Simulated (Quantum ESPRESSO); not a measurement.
# Band extrema and thermoelectric coefficients of GeCl2 (invented, CdI2 type), part 4 of 7

Wanted: the gap, valleys, effective masses and constant-relaxation-time transport of GeCl2 (invented, CdI2 type).

Quantum ESPRESSO 7.5; DFT PBEsol, scalar-relativistic, plane waves, GBRV ultrasoft pseudopotentials.

So far, gap on the ground-state mesh (eV): step 2 (a first look on a coarse mesh) 2.37; step 3 (relaxing the structure) 2.34. The relaxed cell has a = 3.851, c = 6.237 Å (conventional setting).

## Step 5: Bands over the whole zone

Transport needs the bands over the whole zone. They are solved at fixed density on 18×18×8 points, with empty bands.

Input file nscf.in:

```
&CONTROL
  verbosity = 'high'
  calculation = 'nscf'
  prefix      = 'x'
  outdir      = './tmp'
  pseudo_dir  = './pseudo'
/
&SYSTEM
  nbnd = 23
  ibrav       = 0
  nat         = 3
  ntyp        = 2
  ecutwfc     = 45.0
  ecutrho     = 270.0
  occupations = 'fixed'
/
&ELECTRONS
  diago_full_acc = .true.
  diago_thr_init = 1.0d-9
  conv_thr         = 1.0d-12
  mixing_beta      = 0.7
  electron_maxstep = 100
/
ATOMIC_SPECIES
 Ge     72.6300  Ge.upf
 Cl     35.4500  Cl.upf
CELL_PARAMETERS angstrom
     3.851353676    0.000000000    0.000000000
    -1.925676838    3.335370122    0.000000000
     0.000000000    0.000000000    6.236632778
ATOMIC_POSITIONS crystal
 Ge     0.000000000   0.000000000   0.000000000
 Cl     0.333333333   0.666666667   0.235286238
 Cl     0.666666667   0.333333333   0.764713762
K_POINTS automatic
 18 18 8 0 0 0
```

The run is started by

```bash
> OMP_NUM_THREADS=1 mpirun -n 4 pw.x -nk 4 -in nscf.in > nscf.out
```

Log:

```text
[banner, memory and clock lines left out]
Program PWSCF v.7.5

     Atomic positions and unit cell read from directory:
     ./tmp/x.save/

     Message from routine setup:
     using ibrav=0 with symmetry is DISCOURAGED, use correct ibrav instead

     G-vector sticks info

     bravais-lattice index     =            0
     lattice parameter (alat)  =       7.2780  a.u.
     unit-cell volume          =     540.6351 (a.u.)^3
     number of atoms/cell      =            3
     number of atomic types    =            2
     number of electrons       =        28.00
     number of Kohn-Sham states=           23
     kinetic-energy cutoff     =      45.0000  Ry
     charge density cutoff     =     270.0000  Ry
     Exchange-correlation= SLA  PW   PSX  PSC
                           (   1   4  10   8   0   0   0)

     celldm(1)=   7.278004  celldm(2)=   0.000000  celldm(3)=   0.000000
     celldm(4)=   0.000000  celldm(5)=   0.000000  celldm(6)=   0.000000

     crystal axes: (cart. coord. in units of alat)
               a(1) = (   1.000000   0.000000   0.000000 )
               a(2) = (  -0.500000   0.866025   0.000000 )
               a(3) = (   0.000000   0.000000   1.619335 )

     reciprocal axes: (cart. coord. in units 2 pi/alat)
               b(1) = (  1.000000  0.577350 -0.000000 )
               b(2) = (  0.000000  1.154701  0.000000 )
               b(3) = (  0.000000 -0.000000  0.617537 )

     PseudoPot. # 1 for Ge read from file:
     ./pseudo/Ge.upf
     Pseudo is Ultrasoft + core correction, Zval = 14.0
     Using radial grid of  873 points,  6 beta functions with:
                l(1) =   0
                l(2) =   0
                l(3) =   1
                l(4) =   1
                l(5) =   2
                l(6) =   2
     Q(r) pseudized with  8 coefficients,  rinner =    1.400   1.400   1.400
                                                       1.400   1.400

     PseudoPot. # 2 for Cl read from file:
     ./pseudo/Cl.upf
     Pseudo is Ultrasoft + core correction, Zval =  7.0
     Using radial grid of  909 points,  6 beta functions with:
                l(1) =   0
                l(2) =   0
                l(3) =   1
                l(4) =   1
                l(5) =   2
                l(6) =   2
     Q(r) pseudized with  8 coefficients,  rinner =    1.300   1.300   1.300
                                                       1.300   1.300

     atomic species   valence    mass     pseudopotential
     Ge               14.00    72.63000     Ge( 1.00)
     Cl                7.00    35.45000     Cl( 1.00)

     12 Sym. Ops., with inversion, found

   Cartesian axes

     site n.     atom                  positions (alat units)
         1        Ge     tau(   1) = (   0.0000000   0.0000000   0.0000000  )
         2        Cl     tau(   2) = (  -0.0000000   0.5773503   0.3810073  )
         3        Cl     tau(   3) = (   0.5000000   0.2886751   1.2383280  )

   Crystallographic axes

     site n.     atom                  positions (cryst. coord.)
         1        Ge     tau(   1) = (  0.0000000  0.0000000  0.0000000  )
         2        Cl     tau(   2) = (  0.3333333  0.6666667  0.2352862  )
         3        Cl     tau(   3) = (  0.6666667  0.3333333  0.7647138  )

     number of k points=   266
                       cart. coord. in units 2pi/alat
        k(    1) = (   0.0000000   0.0000000   0.0000000), wk =   0.0007716
        k(    2) = (   0.0000000   0.0000000   0.0771922), wk =   0.0015432
        k(    3) = (   0.0000000   0.0000000   0.1543843), wk =   0.0015432
        k(    4) = (   0.0000000   0.0000000   0.2315765), wk =   0.0015432
        k(    5) = (   0.0000000   0.0000000  -0.3087687), wk =   0.0007716
        k(    6) = (   0.0000000   0.0641500   0.0000000), wk =   0.0046296
        [...]

                       cryst. coord.
        k(    1) = (   0.0000000   0.0000000   0.0000000), wk =   0.0007716
        k(    2) = (   0.0000000   0.0000000   0.1250000), wk =   0.0015432
        k(    3) = (   0.0000000   0.0000000   0.2500000), wk =   0.0015432
        k(    4) = (   0.0000000   0.0000000   0.3750000), wk =   0.0015432
        k(    5) = (   0.0000000   0.0000000  -0.5000000), wk =   0.0007716
        k(    6) = (   0.0000000   0.0555556   0.0000000), wk =   0.0046296
        [...]

     Dense  grid:    40411 G-vectors     FFT dimensions: (  40,  40,  64)

     Smooth grid:    21951 G-vectors     FFT dimensions: (  32,  32,  54)

     Dynamical RAM for                 wfc:       0.97 MB

     Dynamical RAM for     wfc (w. buffer):       0.97 MB

     Dynamical RAM for           str. fact:       1.23 MB

     Dynamical RAM for           local pot:       0.00 MB

     Dynamical RAM for          nlocal pot:       2.27 MB

     Dynamical RAM for                qrad:       2.64 MB

     Dynamical RAM for          rho,v,vnew:       4.19 MB

     Dynamical RAM for           G-vectors:       2.48 MB

     Dynamical RAM for          h,s,v(r/c):       0.10 MB

     Dynamical RAM for          <psi|beta>:       0.02 MB

     Dynamical RAM for                 psi:       1.93 MB

     Dynamical RAM for                hpsi:       1.93 MB

     Dynamical RAM for                spsi:       1.93 MB

     Dynamical RAM for      wfcinit/wfcrot:       1.95 MB

     Dynamical RAM for           addusdens:      29.44 MB

     The potential is recalculated from file :
     ./tmp/x.save/charge-density

     negative rho (up, down):  2.997E-02 0.000E+00
     Starting wfcs are   17 randomized atomic wfcs +    6 random wfcs

     Band Structure Calculation
     Davidson diagonalization with overlap

     Computing kpt #:     1  of    67 on this pool

     Computing kpt #:     2  of    67 on this pool

     Computing kpt #:     3  of    67 on this pool

     Computing kpt #:     4  of    67 on this pool

     Computing kpt #:     5  of    67 on this pool

     Computing kpt #:     6  of    67 on this pool

     Computing kpt #:     7  of    67 on this pool

     Computing kpt #:     8  of    67 on this pool

     Computing kpt #:     9  of    67 on this pool

     Computing kpt #:    10  of    67 on this pool

     Computing kpt #:    11  of    67 on this pool

     Computing kpt #:    12  of    67 on this pool

     Computing kpt #:    13  of    67 on this pool

     Computing kpt #:    14  of    67 on this pool

     Computing kpt #:    15  of    67 on this pool

     Computing kpt #:    16  of    67 on this pool

[...]
Computing kpt #:    60  of    67 on this pool

     Computing kpt #:    61  of    67 on this pool

     Computing kpt #:    62  of    67 on this pool

     Computing kpt #:    63  of    67 on this pool

     Computing kpt #:    64  of    67 on this pool

     Computing kpt #:    65  of    67 on this pool

     Computing kpt #:    66  of    67 on this pool

     Computing kpt #:    67  of    67 on this pool

     ethr =  1.00E-09,  avg # of iterations = 41.6

     End of band structure calculation

          k = 0.0000 0.0000 0.0000 (  2767 PWs)   bands (ev):

   -21.0884 -21.0884 -21.0874 -21.0821 -21.0821 -12.1838 -11.3783  -3.8820
     0.7950   0.7950   0.8369   0.8369   1.1898   1.7660   5.3290   6.7864
     6.7864  10.4248  12.1893  12.3144  12.3144  13.7320  14.0482

          k = 0.0000 0.0000 0.0772 (  2749 PWs)   bands (ev):

   -21.0884 -21.0884 -21.0874 -21.0821 -21.0821 -12.1741 -11.3920  -3.8577
     0.7849   0.7849   0.8485   0.8485   1.0100   1.9370   5.3091   6.7753
     6.7753  10.5092  12.1260  12.2652  12.2652  13.8267  14.1434

          k = 0.0000 0.0000 0.1544 (  2761 PWs)   bands (ev):

   -21.0884 -21.0884 -21.0874 -21.0821 -21.0821 -12.1493 -11.4262  -3.7975
     0.7262   0.7694   0.7694   0.8675   0.8675   2.1994   5.2600   6.7489
     6.7489  10.7448  11.9779  12.1570  12.1570  13.9665  14.4023

          k = 0.0000 0.0000 0.2316 (  2773 PWs)   bands (ev):

   -21.0884 -21.0884 -21.0874 -21.0821 -21.0821 -12.1221 -11.4628  -3.7350
     0.5113   0.7586   0.7586   0.8819   0.8819   2.3928   5.2090   6.7229
     6.7229  11.0771  11.7767  12.0604  12.0604  13.6904  14.3511

     [... levels at further points cut ...]
          k =-0.2778 0.5453-0.2316 (  2756 PWs)   bands (ev):

   -21.0935 -21.0909 -21.0827 -21.0807 -21.0789 -11.3245 -11.2593  -4.6323
    -1.3243  -1.1752  -0.6550   0.8296   0.9443   2.7821   7.0814   7.2418
     7.7768  11.1740  11.7295  12.1945  13.0213  13.6011  14.0454

     highest occupied, lowest unoccupied level (ev):     2.8450    5.1873

     XML data file, pseudopotentials, collected wavefunctions
```

Wall time 55 s (4 MPI ranks of Arm Neoverse V1, shared host); peak memory 0.08 GiB.

This step gave:

```
gap on the band mesh : 2.342 eV
```

(Part 4 of 7 ends here.)

[Launcher and loader lines and one remark on files are left out of these logs.]

[Logs are printed without paths, hosts, clocks, repeated set-up lines and the standing remarks that a program may print on its own settings, such as how far it seeks lower states.]

[Hosts, paths, dates, database ids (printed as entryN), source tags and the programs' standing remarks are cut or masked in the printed files.]
